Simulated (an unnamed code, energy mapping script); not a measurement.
# Spin model of MnSe in the NiAs structure from collinear orders

Aim: the exchange couplings of MnSe in the NiAs structure from the energies of a few collinear orders, and the ordering temperature that they give.

Method: HSE06; plane waves, collinear spin, no spin–orbit coupling, in the unnamed code.

Most raw output is cut from this account.

In doubt: warnings of the run leave room for a lower electronic state (unnamed code), so energies may not be the lowest and differences between runs may mislead.

## 1. Set-up

The structure is hexagonal, space group P6_3/mmc (No. 194). Conventional cell: a = 3.918 Å, b = 3.918 Å, c = 6.491 Å, α = 90.00°, β = 90.00°, γ = 120.00°. Nearest to Mn lie 6 Se at 2.78 Å. Nearest to Se lie 6 Mn at 2.78 Å. NiAs prototype, lattice guessed from radii. Farther neighbours and most contacts between anions are not listed.

Coordinates:

```cif
data_structure
_symmetry_space_group_name_H-M 'P6_3/mmc'
_symmetry_Int_Tables_number 194
_cell_length_a 3.9180
_cell_length_b 3.9180
_cell_length_c 6.4912
_cell_angle_alpha 90.000
_cell_angle_beta 90.000
_cell_angle_gamma 120.000
_cell_volume 86.30
loop_
_atom_site_label
_atom_site_type_symbol
_atom_site_symmetry_multiplicity
_atom_site_Wyckoff_symbol
_atom_site_fract_x
_atom_site_fract_y
_atom_site_fract_z
_atom_site_occupancy
Mn1 Mn 2 a 0.00000 0.00000 0.00000 1
Se1 Se 2 c 0.33333 0.66667 0.25000 1
```

This cell was built for the study (NiAs prototype, lattice guessed from radii), not taken from an experiment; the compound need not form in this structure.

The cell was relaxed beforehand in the unnamed code under PBE with U = 3.2 eV on Mn d, ortho-atomic projectors, from parallel moments.

Exact exchange localises the open shell without a U to choose, and it is dear.

## 2. Order 1: parallel, cell A of 4 atoms

Each cell gets its own parallel run on the same mesh, so that most of the mesh error cancels in the differences.

Contents of input.yaml:

```yaml
crystal:
  lattice:
    - [3.918036752, -2.9566e-05, 0.0]
    - [-1.958992771, 3.393134143, 0.0]
    - [0.0, 0.0, 6.491228561]
  atoms:
    - { symbol: Mn, position: [0.0, 0.0, 0.0], spin: 4.5 }
    - { symbol: Mn, position: [0.0, 0.0, 0.5], spin: 4.5 }
    - { symbol: Se, position: [0.333333333, 0.666666667, 0.25] }
    - { symbol: Se, position: [0.666666667, 0.333333333, 0.75] }
magnetization:
  spin_polarized: true
kpoints:
  mp_grid: { grid: [6, 6, 3] }
hamiltonian:
  xc: hse06
scf:
  occupations: { method: fermi_dirac, width: 0.05 }
output:
  eigenvalues: true
```

The run is started by

```bash
$ dft run input.yaml --threads 4 --pin off --max-ram 8192MiB --backend cpu --events-out ev --progress --plain --runs-dir out
```

Wall time 28 s (4 threads of Arm Neoverse V2, shared host); peak memory 2 GiB; 99 s of CPU time.

Spin moment in the sphere by atom:

```csv
atom,spin moment in the sphere (μB)
Mn1,4.60
Mn2,4.60
Se3,0.12
Se4,0.12
```

The run ends ferromagnetic.

## 3. Run 2 (compensated +−; cell A, 4 atoms)

This order reverses 2 of the 2 neighbours at 3.25 Å and 0 of the 6 neighbours at 3.92 Å, counted for an average magnetic atom.

input.yaml: that of step 2 with these lines changed.

```diff
@@ -7,3 +7,3 @@
     - { symbol: Mn, position: [0.0, 0.0, 0.0], spin: 4.5 }
-    - { symbol: Mn, position: [0.0, 0.0, 0.5], spin: 4.5 }
+    - { symbol: Mn, position: [0.0, 0.0, 0.5], spin: -4.5 }
     - { symbol: Se, position: [0.333333333, 0.666666667, 0.25] }
```

Elapsed: 36 s, on 4 threads; peak memory 2.1 GiB.

Spin moment in the sphere by atom:

```csv
atom,spin moment in the sphere (μB)
Mn1,4.53
Mn2,-4.53
Se3,0.00
Se4,0.00
```

The run ends antiferromagnetic, 97.81 meV a magnetic atom below the parallel order of its cell.

## 4. Order 3: parallel, cell B of 8 atoms

The parallel order again, as the reference for this cell.

Contents of input.yaml:

```yaml
crystal:
  lattice:
    - [-3.918036752, 2.9566e-05, 0.0]
    - [0.0, 0.0, -6.491228561]
    - [-5.121e-05, -6.78623872, 0.0]
  atoms:
    - { symbol: Mn, position: [0.5, 0.0, 0.5], spin: 4.5 }
    - { symbol: Mn, position: [0.0, 0.0, 0.0], spin: 4.5 }
    - { symbol: Mn, position: [0.5, 0.5, 0.5], spin: 4.5 }
    - { symbol: Mn, position: [0.0, 0.5, 0.0], spin: 4.5 }
    - { symbol: Se, position: [0.500000001, 0.75, 0.166666666] }
    - { symbol: Se, position: [0.0, 0.75, 0.666666666] }
    - { symbol: Se, position: [0.0, 0.25, 0.333333334] }
    - { symbol: Se, position: [0.499999999, 0.25, 0.833333334] }
magnetization:
  spin_polarized: true
kpoints:
  mp_grid: { grid: [5, 3, 3] }
hamiltonian:
  xc: hse06
scf:
  occupations: { method: fermi_dirac, width: 0.05 }
output:
  eigenvalues: true
```

The job ended after 1.8 min (4 threads; peak memory 3.3 GiB; 6.6 min of CPU time).

The run ends ferromagnetic. For each magnetic atom its energy differs from the parallel run of the first cell by 0.48 meV, an error that one common reference would have brought in.

## 5. Run 4 (compensated +−+−; cell B, 8 atoms)

This order reverses 0 of the 2 neighbours at 3.25 Å and 4 of the 6 neighbours at 3.92 Å, counted for an average magnetic atom.

input.yaml, the sections that differ from step 4:

```yaml
crystal:
  lattice:
    - [-3.918036752, 2.9566e-05, 0.0]
    - [0.0, 0.0, -6.491228561]
    - [-5.121e-05, -6.78623872, 0.0]
  atoms:
    - { symbol: Mn, position: [0.5, 0.0, 0.5], spin: 4.5 }
    - { symbol: Mn, position: [0.0, 0.0, 0.0], spin: -4.5 }
    - { symbol: Mn, position: [0.5, 0.5, 0.5], spin: 4.5 }
    - { symbol: Mn, position: [0.0, 0.5, 0.0], spin: -4.5 }
    - { symbol: Se, position: [0.500000001, 0.75, 0.166666666] }
    - { symbol: Se, position: [0.0, 0.75, 0.666666666] }
    - { symbol: Se, position: [0.0, 0.25, 0.333333334] }
    - { symbol: Se, position: [0.499999999, 0.25, 0.833333334] }
# magnetization, kpoints, hamiltonian, scf, output: as in step 4
```

It took 1.8 min on 4 threads; peak memory 3.3 GiB.

The run ends antiferromagnetic, 44.76 meV a magnetic atom below the parallel order of its cell.

## 6. Mapping onto a Heisenberg model

Each energy difference is a sum of couplings weighted by the pairs that the order reverses. A few near shells are fitted to the differences by least squares. Energies are those extrapolated to zero occupation width, not the free energies F.

The orders that converged (zero: parallel moments in the same cell):

| order | atoms | energy (meV a magnetic atom) | moments (μB) | moments kept as typed | opposed neighbours at 3.25, 3.92 Å |
| --- | --- | --- | --- | --- | --- |
| parallel in cell A | 4 | 0.00 | 4.60 | yes | 0, 0 |
| compensated +− in cell A | 4 | -97.81 | 4.53 | yes | 2, 0 |
| parallel in cell B | 8 | 0.00 | 4.60 | yes | 0, 0 |
| compensated +−+− in cell B | 8 | -44.76 | 4.55 | yes | 0, 4 |

Fitted to E = −Σ J e·e over ordered pairs of unit vectors (J > 0 favours parallel moments):

```
 pair  distance (Å)  neighbours  J (meV)
Mn–Mn          3.25           2    -24.5
Mn–Mn          3.92           6    -5.59
```

These orders cannot tell some unfitted shells from fitted ones: the value at 3.25 Å holds J(3.25) + 6 J(5.09) and the value at 3.92 Å holds J(3.92) + 2 J(5.09) + J(6.79); other unfitted shells add to the values wholly or in part. No temperature is drawn.

## 7. Comparison

The first set of orders, under PBE+U (4 eV), took 87 s of CPU time summed over its finished orders (seed run apart), these 17 min.

```
        quantity  this set  first set
J at 3.25 Å, meV     -24.5      -18.4
J at 3.92 Å, meV     -5.59      -3.69
```

The coupling that led in the first set goes from -18.4 to -24.5 meV.

## 8. Results

```
lowest order tried                                              : compensated +− in cell A
largest fitted value (a combination of shells), Mn–Mn at 3.25 Å : -24.5 meV
```

What this shows: Of the orders tried, MnSe in the NiAs structure prefers the order “compensated +− in cell A” under HSE06, with 2 of 2 neighbours at 3.25 Å and 0 of 6 neighbours at 3.92 Å opposed. Orders that were not tried, spirals among them, may lie lower. The coupling at 3.25 Å is 1.3 times that of the first set, at 12 times the CPU time. The largest fitted value is -24 meV, at 3.25 Å. It is a combination of shells that these orders cannot split, so neither its size nor its sign can be laid on that pair alone. The orders also reverse pairs at 5.09 Å, which are not fitted, so the fitted values hold their part too. No fitted order reverses the pairs at 6.49 Å, so their coupling is unknown and is set to zero in the model. 2 energy differences fix 2 couplings with none to spare, so the fit tests nothing. In the fitted orders moments change by up to 1.7 % against the parallel run of the same cell, so their size stays put. With a near shell that the orders cannot separate, no temperature is given. The cell was built from a prototype and relaxed; a distortion that needs a larger cell, or another structure that the compound may prefer, is not captured.

[Logs and program files are shortened in this print: banners, set-up blocks, solver, clock and traceback lines can be left out without a mark of their own.]

[Logs are printed without paths, hosts, clocks, repeated set-up lines and the standing remarks that a program may print on its own settings, such as how far it seeks lower states.]

[Hosts, paths, dates, database ids (printed as entryN), source tags and the programs' standing remarks are cut or masked in the printed files.]

[Where a cell is said to come from a database of computed structures, the database is the Materials Project.]
